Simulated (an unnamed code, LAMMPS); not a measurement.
# Relaxing amorphous 64SiO2-25Y2O3-11Al2O3 (mol %) (164 atoms), part 2 of 3

Wanted: the relaxed structure of amorphous 64SiO2-25Y2O3-11Al2O3 (mol %) (164 atoms) and its electronic structure.

unnamed code; Kohn-Sham DFT, RPBE, PAW (set soft_2), plane waves.

The cell: 28 Si, 22 Y, 10 Al and 104 O. The quench rate of 10 K/ps is many orders above laboratory rates. The starting topology of bonds comes from the classical model. Only the Γ point is sampled, in a cell whose shortest periodic width is 13 Å.

So far. Step 3 (Single point at the start): Neighbours are counted within 2.12 Å (O-Si), 3.00 Å (O-Y), 2.23 Å (O-Al).

## Step 4: Cell and atoms relaxed

Cell and atoms are freed together, to release stress as well as forces.

The input, input.yaml:

```yaml
crystal:
  lattice:
    - [13.20181, 0.0, 0.0]
    - [0.0, 13.20181, 0.0]
    - [0.0, 0.0, 13.20181]
  atoms:
    [... the 164 atom lines of step 3 ...]
kpoints:
  mp_grid: { grid: [1, 1, 1] }
hamiltonian:
  xc: rpbe
scf:
  occupations: { method: gaussian, width: 0.05 }
output:
  forces: true
relax:
  f_tol: 0.03
  max_steps: 177
  cell: {}
```

Run with:

```bash
> dft run input.yaml --threads 4 --pin off --max-ram 8192MiB --backend cpu --events-out ev --progress --plain --runs-dir out
```

Numbers of over 12 decimals in the logs are rounded to 6 here.

What it wrote:

```text
[...]
Crystal: 164 atoms, lattice volume = 2300.914 Å³
Basis set: ecut = 420 eV, 45025 PW (Γ), exchange–correlation on 180×180×180 points (8 copies of the dense FFT grid, shifted against one another)
Bands: 668, of which v1, the nominal top of the filled ones, is band 504 counted from 1 (503 counted from 0)
Symmetry: 1 space group operations
[...]
k-points: 1
[...]
SCF iter   1: F=—  HF=-167537.592262 eV  |F-HF|=—  |Δ(HF+E_count)|=         —  Δρ=4.73e-3  dr2=6.09e-1  ethr=1.77e-3  ⟨swp⟩=6.0  Hψ=2779  notcnv=0  defer=31
[...]
SCF iter  11: F=-167537.526300 eV  HF=-167537.526300 eV  |F-HF|=1.11e-8  |Δ(HF+E_count)|=   1.67e-7  Δρ=1.32e-6  dr2=3.80e-8  ethr=9.92e-12  ⟨swp⟩=4.0  Hψ=1656  notcnv=0
SCF 1 converged in 11 iterations: F = -167537.526300 eV  dr2 = 3.80e-8
[...]
relax step   1: F+E_penalty+E_count = -167537.52629954 eV  Δ(F+E_penalty+E_count) = +0.000e0 eV  max|allowed force component| = 2.487e0 eV/Å  Δτ_max = 0.0000 Å  P = +4.364 GPa  Ω = 2300.914 Å³  (11 SCF iters, dr2 threshold 1.00e-7 eV, accepted)
[... from here on, the SCF cycles and remarks between the steps are left out ...]
relax step   2: F+E_penalty+E_count = -167541.57100414 eV  Δ(F+E_penalty+E_count) = -4.045e0 eV  max|allowed force component| = 1.593e0 eV/Å  Δτ_max = 0.1917 Å  P = +2.711 GPa  Ω = 2325.305 Å³  energy of the carried Pulay correction = -6.770e-2 eV  (8 SCF iters, dr2 threshold 1.64e-5 eV, accepted)
relax step   3: F+E_penalty+E_count = -167542.99564442 eV  Δ(F+E_penalty+E_count) = -1.425e0 eV  max|allowed force component| = 9.424e-1 eV/Å  Δτ_max = 0.1539 Å  P = +0.363 GPa  Ω = 2361.874 Å³  energy of the carried Pulay correction = -1.679e-1 eV  (8 SCF iters, dr2 threshold 1.64e-5 eV, accepted)
relax step   4: F+E_penalty+E_count = -167543.93152126 eV  Δ(F+E_penalty+E_count) = -9.359e-1 eV  max|allowed force component| = 2.745e-1 eV/Å  Δτ_max = 0.2000 Å  P = -0.058 GPa  Ω = 2368.055 Å³  energy of the carried Pulay correction = -1.847e-1 eV  (8 SCF iters, dr2 threshold 1.64e-5 eV, accepted)
relax step   5: F+E_penalty+E_count = -167544.12824881 eV  Δ(F+E_penalty+E_count) = -1.967e-1 eV  max|allowed force component| = 2.925e-1 eV/Å  Δτ_max = 0.2000 Å  P = +0.039 GPa  Ω = 2367.240 Å³  energy of the carried Pulay correction = -1.824e-1 eV  (8 SCF iters, dr2 threshold 4.71e-6 eV, accepted)
relax step   6: F+E_penalty+E_count = -167544.13126414 eV  Δ(F+E_penalty+E_count) = -3.015e-3 eV  max|allowed force component| = 2.209e-1 eV/Å  Δτ_max = 0.2000 Å  P = -0.043 GPa  Ω = 2365.735 Å³  energy of the carried Pulay correction = -1.784e-1 eV  (8 SCF iters, dr2 threshold 5.35e-6 eV, rejected (line search))
relax step   7: F+E_penalty+E_count = -167544.18874676 eV  Δ(F+E_penalty+E_count) = -6.050e-2 eV  max|allowed force component| = 7.742e-2 eV/Å  Δτ_max = 0.0918 Å  P = +0.032 GPa  Ω = 2366.733 Å³  energy of the carried Pulay correction = -1.811e-1 eV  (12 SCF iters, accepted)
relax step   8: F+E_penalty+E_count = -167544.19133794 eV  Δ(F+E_penalty+E_count) = -2.591e-3 eV  max|allowed force component| = 5.715e-2 eV/Å  Δτ_max = 0.0198 Å  P = -0.016 GPa  Ω = 2367.327 Å³  energy of the carried Pulay correction = -1.827e-1 eV  (8 SCF iters, dr2 threshold 3.75e-7 eV, accepted)
relax step   9: F+E_penalty+E_count = -167544.20429894 eV  Δ(F+E_penalty+E_count) = -1.296e-2 eV  max|allowed force component| = 6.918e-2 eV/Å  Δτ_max = 0.0931 Å  P = +0.034 GPa  Ω = 2365.289 Å³  energy of the carried Pulay correction = -1.772e-1 eV  (8 SCF iters, dr2 threshold 2.04e-7 eV, accepted)
relax step  10: F+E_penalty+E_count = -167544.20508433 eV  Δ(F+E_penalty+E_count) = -7.854e-4 eV  max|allowed force component| = 4.130e-2 eV/Å  Δτ_max = 0.0181 Å  P = -0.018 GPa  Ω = 2366.127 Å³  energy of the carried Pulay correction = -1.794e-1 eV  (7 SCF iters, dr2 threshold 2.99e-7 eV, accepted)
relax step  11: F+E_penalty+E_count = -167544.20942907 eV  Δ(F+E_penalty+E_count) = -4.345e-3 eV  max|allowed force component| = 3.604e-2 eV/Å  Δτ_max = 0.0152 Å  P = +0.006 GPa  Ω = 2365.120 Å³  energy of the carried Pulay correction = -1.767e-1 eV  (8 SCF iters, dr2 threshold 1.07e-7 eV, accepted)
relax step  12: F+E_penalty+E_count = -167544.20857157 eV  Δ(F+E_penalty+E_count) = +8.575e-4 eV  max|allowed force component| = 3.294e-2 eV/Å  Δτ_max = 0.0280 Å  P = -0.005 GPa  Ω = 2365.371 Å³  energy of the carried Pulay correction = -1.774e-1 eV  (8 SCF iters, dr2 threshold 8.12e-8 eV, rejected (line search))
relax step  13: F+E_penalty+E_count = -167544.21008092 eV  Δ(F+E_penalty+E_count) = -6.518e-4 eV  max|allowed force component| = 1.156e-2 eV/Å  Δτ_max = 0.0115 Å  P = +0.001 GPa  Ω = 2365.211 Å³  energy of the carried Pulay correction = -1.769e-1 eV  (10 SCF iters, accepted)
relax step  14: F+E_penalty+E_count = -167544.49707356 eV  Δ(F+E_penalty+E_count) = -2.870e-1 eV  max|allowed force component| = 1.221e-2 eV/Å  Δτ_max = 0.0000 Å  P = +0.216 GPa  Ω = 2365.211 Å³  stress off target by 4.78e-1 GPa  SCF on the basis re-selected at this cell (its energy is not comparable with the rows above)  (9 SCF iters)
relax step  15: F+E_penalty+E_count = -167544.48388073 eV  Δ(F+E_penalty+E_count) = +1.319e-2 eV  max|allowed force component| = 4.496e-2 eV/Å  Δτ_max = 0.0141 Å  P = -0.102 GPa  Ω = 2373.502 Å³  energy of the carried Pulay correction = -2.300e-2 eV  (8 SCF iters, dr2 threshold 5.72e-7 eV, accepted)
relax step  16: F+E_penalty+E_count = -167544.49323926 eV  Δ(F+E_penalty+E_count) = -9.359e-3 eV  max|allowed force component| = 2.800e-2 eV/Å  Δτ_max = 0.0080 Å  P = -0.019 GPa  Ω = 2371.543 Å³  energy of the carried Pulay correction = -1.747e-2 eV  (8 SCF iters, dr2 threshold 1.26e-7 eV, accepted)
relax step  17: F+E_penalty+E_count = -167544.50581074 eV  Δ(F+E_penalty+E_count) = -1.257e-2 eV  max|allowed force component| = 2.794e-2 eV/Å  Δτ_max = 0.0000 Å  P = -0.015 GPa  Ω = 2371.543 Å³  stress off target by 2.37e-2 GPa  SCF on the basis re-selected at this cell (its energy is not comparable with the rows above)  (5 SCF iters)
[...]
SCF converged after 5 iterations
Free energy (F): -167544.505811 eV
[...]
Internal energy: -167544.505811 eV  (E = F + TS)
E sigma→0 (E₀):  -167544.505811 eV
Fermi energy:    6.778154 eV
[...]
--- Forces (eV/Å), atoms counted from 1 ---
  atom   1  Si    -0.00749095    -0.00789137     0.00016030
  atom   2  Si    -0.00174683     0.00818951     0.00539944
  atom   3  Si     0.00076458     0.00021471    -0.02441541
  atom   4  Si     0.00777775    -0.00312939    -0.00274170
  atom   5  Si    -0.01703944     0.00888584    -0.01890604
  atom   6  Si     0.00428057     0.00076782     0.00993199
  atom   7  Si    -0.00632627     0.01981634     0.00087777
  atom   8  Si    -0.00137256    -0.00141052     0.00361130
  atom   9  Si    -0.00223812     0.00084630    -0.00037728
  atom  10  Si     0.00650095    -0.00077421    -0.00066378
  atom  11  Si     0.02166431    -0.01151882     0.01617920
  atom  12  Si    -0.00386031    -0.00193295     0.00969266
  atom  13  Si    -0.00245607    -0.01202224    -0.01550935
  atom  14  Si    -0.00336276     0.00787364    -0.00882562
[...]
atom 163  O      0.00606920    -0.02793978     0.00485770
  atom 164  O     -0.00227456     0.00012315     0.00327049
  max |Σ_I F_I| component: 2.58e-4 eV/Å
--- Stress (GPa, compression-positive) ---
       -0.012070       0.001264       0.009723
        0.001266      -0.018826       0.000117
        0.009723       0.000115      -0.015468
  P = ⅓ Tr σ = -0.0155 GPa (-0.155 kbar)
--- Relaxed structure (15 steps of the walk, 13 accepted, 2 SCFs on fresh bases) ---
  F+E_penalty+E_count = -167544.50581074 eV   max|allowed force component| = 2.794e-2 eV/Å   (the final SCF, on the basis selected at the relaxed cell)
  cell:  # Å, volume = 2371.5430 Å³
    - [13.436551, 0.128903, 0.293544]
    - [0.128903, 13.289602, 0.164251]
    - [0.293544, 0.164251, 13.290623]
  atoms:
    - { symbol: Si, position: [0.929854, 0.661520, 0.624354] }
    - { symbol: Si, position: [0.982827, 0.080296, 0.509563] }
    - { symbol: Si, position: [0.612352, 0.320287, 0.309172] }
    - { symbol: Si, position: [0.284923, 0.608916, 0.673773] }
[...]
- { symbol: O, position: [0.722635, 0.375846, 0.304942] }
```

Run time: 13 min. Hardware: 4 threads of Arm Neoverse V2, shared host; peak memory 3.9 GiB.

Relaxation path:

```
step  energy less that of the first step (eV)  largest force component (eV/Å)  pressure (GPa)  volume (Å³)
   1                                   0.0000                          2.4870            4.36      2300.91
   2                                  -4.0447                          1.5926            2.71      2325.30
   3                                  -5.4693                          0.9424            0.36      2361.87
   4                                  -6.4052                          0.2745           -0.06      2368.06
   5                                  -6.6019                          0.2925            0.04      2367.24
   6                                  -6.6050                          0.2209           -0.04      2365.73
   7                                  -6.6624                          0.0774            0.03      2366.73
   8                                  -6.6650                          0.0571           -0.02      2367.33
   9                                  -6.6780                          0.0692            0.03      2365.29
  10                                  -6.6788                          0.0413           -0.02      2366.13
  11                                  -6.6831                          0.0360            0.01      2365.12
  12                                  -6.6823                          0.0329            0.00      2365.37
  13                                  -6.6838                          0.0116            0.00      2365.21
 14*                                  -6.9708                          0.0122            0.22      2365.21
  15                                  -6.9576                          0.0450           -0.10      2373.50
  16                                  -6.9669                          0.0280           -0.02      2371.54
 17*                                  -6.9795                          0.0279           -0.02      2371.54
```

Relaxation steps marked * repeat the geometry before them on a plane-wave basis chosen anew for their cell, so energy and pressure can jump there. Relaxation steps 6, 12 were tried and not accepted.

```
     cell as run  before   after  change
           a (Å)  13.202  13.440  +1.8 %
           b (Å)  13.202  13.291  +0.7 %
           c (Å)  13.202  13.295  +0.7 %
           α (°)   90.00   88.57  -1.6 %
           β (°)   90.00   87.48  -2.8 %
           γ (°)   90.00   88.88  -1.2 %
volume (Å³/atom)   14.03   14.46  +3.1 %
```

The atoms that moved most (Å, as changes of fractional coordinates times the final cell):

```
atom      dx      dy      dz  length
O148  -0.348  -0.376   0.180   0.543
O137   0.382   0.191  -0.193   0.469
 O69   0.196  -0.122   0.392   0.455
O116  -0.009  -0.306  -0.302   0.430
 O76   0.170  -0.290   0.230   0.407
O134  -0.299  -0.065  -0.266   0.406
O129   0.328  -0.175   0.111   0.388
 Y30  -0.374  -0.008  -0.081   0.383
```

The relaxation changed the energy by -42.6 meV/atom, and atoms moved by 0.22 Å r.m.s., 0.54 Å at most.

## Step 5: Structure statistics after relaxation

Bonds before and after, by the cutoffs listed below:

```
pair  bonds before  bonds after  mean before (Å)  mean after (Å)  spread before (Å)  spread after (Å)
O-Si           112          112            1.628           1.654              0.042             0.036
 O-Y           128          127            2.353           2.346              0.171             0.176
O-Al            40           40            1.760           1.789              0.049             0.053
```

Density 3.27 g/cm³, 14.46 Å³ an atom.

g(r), total and by pair (bins of 0.2 Å):

```
r (Å)  total   O-O   O-Si   O-Y  O-Al  Si-Si  Si-Y
 1.50   0.20  0.00   0.92  0.00  0.00   0.00  0.00
 1.70   3.21  0.00  12.39  0.00  6.82   0.00  0.00
 1.90   0.35  0.00   0.00  0.00  4.51   0.00  0.00
 2.10   0.32  0.00   0.00  1.88  0.00   0.00  0.00
 2.30   0.93  0.00   0.00  5.45  0.00   0.00  0.00
 2.50   0.50  0.53   0.00  1.62  0.00   0.00  0.00
 2.70   1.57  3.65   0.00  0.56  0.12   0.00  0.00
 2.90   0.76  1.57   0.00  0.15  0.11   0.85  0.52
 3.10   1.02  1.52   0.10  0.21  0.87   3.49  0.82
 3.30   0.81  0.94   0.47  0.34  0.50   2.03  2.07
 3.50   1.02  0.92   1.10  0.50  1.09   0.00  3.23
 3.70   0.97  0.70   1.18  0.81  1.32   0.17  1.94
 3.90   0.99  0.63   1.52  0.97  1.30   0.16  1.31
 4.10   1.08  0.64   1.77  1.00  1.89   0.56  0.46
 4.30   1.19  0.84   1.88  1.35  1.77   0.52  0.58
 4.50   1.04  0.85   1.16  1.39  1.30   1.66  0.60
 4.70   0.99  0.90   0.99  1.48  0.71   1.20  0.42
 4.90   1.09  1.21   0.73  1.37  0.57   2.29  1.33
 5.10   1.09  1.40   0.62  1.14  0.83   1.03  1.12
 5.30   1.01  1.27   0.75  0.82  0.77   1.38  0.75
 5.50   0.94  1.15   0.80  0.81  0.75   0.87  0.82
 5.70   0.94  1.01   0.90  0.76  0.81   0.81  1.08
 5.90   0.89  0.85   1.10  0.70  0.73   1.11  1.02
 6.10   0.98  0.96   1.07  0.80  1.17   1.11  1.35
 6.30   1.02  0.83   1.16  1.09  1.23   0.72  1.19
 6.50   0.93  0.81   1.04  0.99  1.19   0.74  0.87
```

Bonds by pair of elements; cutoffs follow the first minimum of g(r), held within bounds set by covalent radii, and pairs that aren't listed don't count as bonded:

```
pair A-B  cutoff (Å)  bonds  mean length (Å)  spread (Å)  shortest (Å)  B about A  A about B
    O-Si        2.12    112             1.65       0.036          1.57       1.08          4
     O-Y           3    127             2.35       0.176          2.09       1.22       5.77
    O-Al        2.27     40             1.79       0.053          1.69      0.385          4
```

How many atoms have how many bonded neighbours:

```
element  mean   2   3   4  5   6  7
     Al     4   0   0  10  0   0  0
      O  2.68  42  53   9  0   0  0
     Si     4   0   0  28  0   0  0
      Y  5.77   0   0   0  8  11  3
```

Bond angles, per cent of each kind in bins of 5°:

```
angle (°)  O-Y-O  O-Si-O  Si-O-Y  Y-O-Y  O-Al-O
    55–60    0.3     0.0     0.0    0.0     0.0
    60–65    2.9     0.0     0.0    0.0     0.0
    65–70    4.5     0.0     0.0    0.0     0.0
    70–75    7.8     0.0     0.0    0.0     0.0
    75–80    9.4     0.0     0.0    0.0     0.0
    80–85    9.1     0.0     0.0    1.3     0.0
    85–90    9.4     0.0     4.4    4.0     0.0
    90–95    8.1     0.0     8.8    5.3     3.3
   95–100    6.5     4.2     5.5   17.3    11.7
  100–105    4.5    16.1     5.5   18.7    20.0
  105–110    3.6    33.3     2.2   13.3    18.3
  110–115    3.6    33.9     7.7   10.7    20.0
  115–120    3.9     8.9    12.1    2.7    13.3
  120–125    2.3     3.0     7.7    6.7    10.0
  125–130    2.3     0.6    12.1    9.3     1.7
  130–135    3.2     0.0     6.6    5.3     1.7
  135–140    2.9     0.0     8.8    4.0     0.0
  140–145    1.9     0.0     6.6    0.0     0.0
  145–150    4.2     0.0     1.1    0.0     0.0
  150–155    1.6     0.0     4.4    1.3     0.0
  155–160    2.3     0.0     3.3    0.0     0.0
  160–165    1.9     0.0     3.3    0.0     0.0
  165–170    0.6     0.0     0.0    0.0     0.0
  170–175    1.6     0.0     0.0    0.0     0.0
  175–180    1.3     0.0     0.0    0.0     0.0
```

Bond angles (no mean is given where the spread exceeds 20°):

```
 angle  count  mean (°)  spread (°)
 O-Y-O    308         -           -
O-Si-O    168       109         5.2
Si-O-Y     91       122        19.9
 Y-O-Y     75       110        14.3
O-Al-O     60       109         8.9
```

Oxygen atoms by the number of network formers (Si, P, Ge, B, Al, As, Ga) bound to them:

```
network formers bound to O  O atoms  per cent
                         0        6       5.8
                         1       48      46.2
                         2       46      44.2
                         3        4       3.8
```

Network units: each former by its oxygen neighbours and how many of them bridge to another former:

```
former  O neighbours  bridging O  atoms
    Si             4           0      2
    Si             4           2     10
    Si             4           3     13
    Si             4           4      3
    Al             4           2      2
    Al             4           3      3
    Al             4           4      5
```

Bond length by coordination (bonds to H left out):

```
element  coordination  atoms  mean bond length (Å)
      O             2     42                  1.73
      O             3     53                  2.05
      O             4      9                  2.32
      Y             5      8                  2.29
      Y             6     11                  2.35
      Y             7      3                  2.43
```

For some of the pairs, g(r) has its first main peak near 2.7 Å (O-O), 1.6 Å (O-Si), 2.3 Å (O-Y), 1.8 Å (O-Al) and 3.1 Å (Si-Si). By these cutoffs all Al atoms have 4, 51 % of O atoms have 3, all Si atoms have 4 and 50 % of Y atoms have 6 bonded neighbours. Counting bonds to Si and Al alone, not to Y, 44 % of the oxygens join two of these atoms and 46 % one; 4 % join three; 6 % join none. The commonest Si unit has 4 oxygens, 3 of them shared with other formers (13 of 28 atoms).

(Continued in part 3 of 3.)

[Logs are printed without paths, hosts, clocks, repeated set-up lines and the standing remarks that a program may print on its own settings, such as how far it seeks lower states.]

[Hosts, paths, dates, database ids (printed as entryN), source tags and the programs' standing remarks are cut or masked in the printed files.]
